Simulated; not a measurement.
Computed results, one entry a study.

```
Phonon-limited resistivity of HfZr2 in the C11b ordering
1.0
     3.19246    0.00000    0.00000
     0.00000    3.19246    0.00000
     1.59623    1.59623    6.76561
Hf Zr
1 2
Direct
  0.00000 0.00000 0.00000
  0.66426 0.66426 0.67148
  0.33574 0.33574 0.32852
# method: DFT PBE, scalar-relativistic, plane waves, PAW
# program: unnamed code
# settings of one run: cutoff 420 eV, 8×8×8 k-mesh, Methfessel-Paxton occupations, smearing width 0.2 eV, 12×12×12 scattering mesh, 2×2×2 q-mesh
# cost: 7 runs, 27 min in all on 4 threads of Arm Neoverse V1, shared host (the runs of this entry)
# notes: The structure was built from a prototype and need not be the compound’s stable phase. The program’s warnings: phonon interpolation lacks quadrupole term and symmetry narrowed by fft grid. The resistivity is not converged: the component that moves most changes by 16 % between the two finest meshes at 300 K. No spin–orbit coupling, which matters for Hf. The structure is a hand-built model. At 800 K the mean free path from ρℓ/ρ falls to about 0.67 nm in the direction where it is shortest, a few atomic spacings, where real metals begin to saturate below the Boltzmann values. In the run quoted no mode is imaginary at the wavevectors of the 2×2×2 mesh; [rest of the remark cut]
# run: PBE, q 2×2×2, k 8×8×8, scattering 12×12×12
# coupling constant λ: 1.08
# log mean phonon energy ħω_log: 11.4 meV
# states at the Fermi level: 2.25 states/eV/spin/cell
# resistivity at 300 K: 34.4, 34.4, 43.3 μΩ cm (xx, yy, zz)
# Drude plasma energy: 6.01, 6.01, 5.31 eV (xx, yy, zz)
# resistivity times mean free path: 6.32, 6.32, 8.26 × 10⁻¹⁶ Ω m² (xx, yy, zz)
# Hall coefficient at 300 K: -5.1, -5.1, -10 (field along x, y, z) × 10⁻¹¹ m³/C
# change between its two finest scattering meshes: λ 17 %, resistivity at 300 K 16 %
# time of that run: 11 min
```

[Logs are printed without paths, hosts, clocks, repeated set-up lines and the standing remarks that a program may print on its own settings, such as how far it seeks lower states.]

[Hosts, paths, dates, database ids (printed as entryN), source tags and the programs' standing remarks are cut or masked in the printed files.]
